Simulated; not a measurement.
Below: the resistivity against temperature of MoW in the B2 ordering, space group Pm-3m.

Method: DFT PBE, scalar-relativistic, plane waves, PAW. Run with cutoff 420 eV, 8×8×8 k-mesh, Methfessel-Paxton occupations, smearing width 0.2 eV, 12×12×12 scattering mesh, 2×2×2 q-mesh. No spin–orbit coupling, which matters for W. The structure is a hand-built model.

The structure was built from a prototype and need not be the compound's stable phase.

Phonon-limited, linearised Boltzmann equation on a 12x12x12 mesh. Table of resistivity, along x by temperature:

| temperature (K) | resistivity, along x (μΩ cm) |
| --- | --- |
| 20 | 0.00421 |
| 50 | 0.258 |
| 77 | 0.965 |
| 100 | 1.77 |
| 150 | 3.61 |
| 200 | 5.37 |
| 300 | 8.61 |
| 400 | 11.6 |
| 600 | 17.2 |
| 800 | 22.4 |

Read off the main features.

Above the Debye range the phonon population grows as T, and so does the scattering: the resistivity is close to linear in T. The resistivity, along x is 8.61 μΩ cm at 300 K, going as T^1.0 above 200 K.

The run (DFPT phonons and electron-phonon coupling, PBE, MoW, 2 atoms, k-mesh 8×8×8, cutoff 420 eV, q-mesh 2×2×2, dense mesh 12×12×12) took 32 s on 4 threads of Intel Xeon Platinum 8375C at 2.90GHz (Ice Lake), shared host.

[Hosts, paths, dates, database ids (printed as entryN), source tags and the programs' standing remarks are cut or masked in the printed files.]
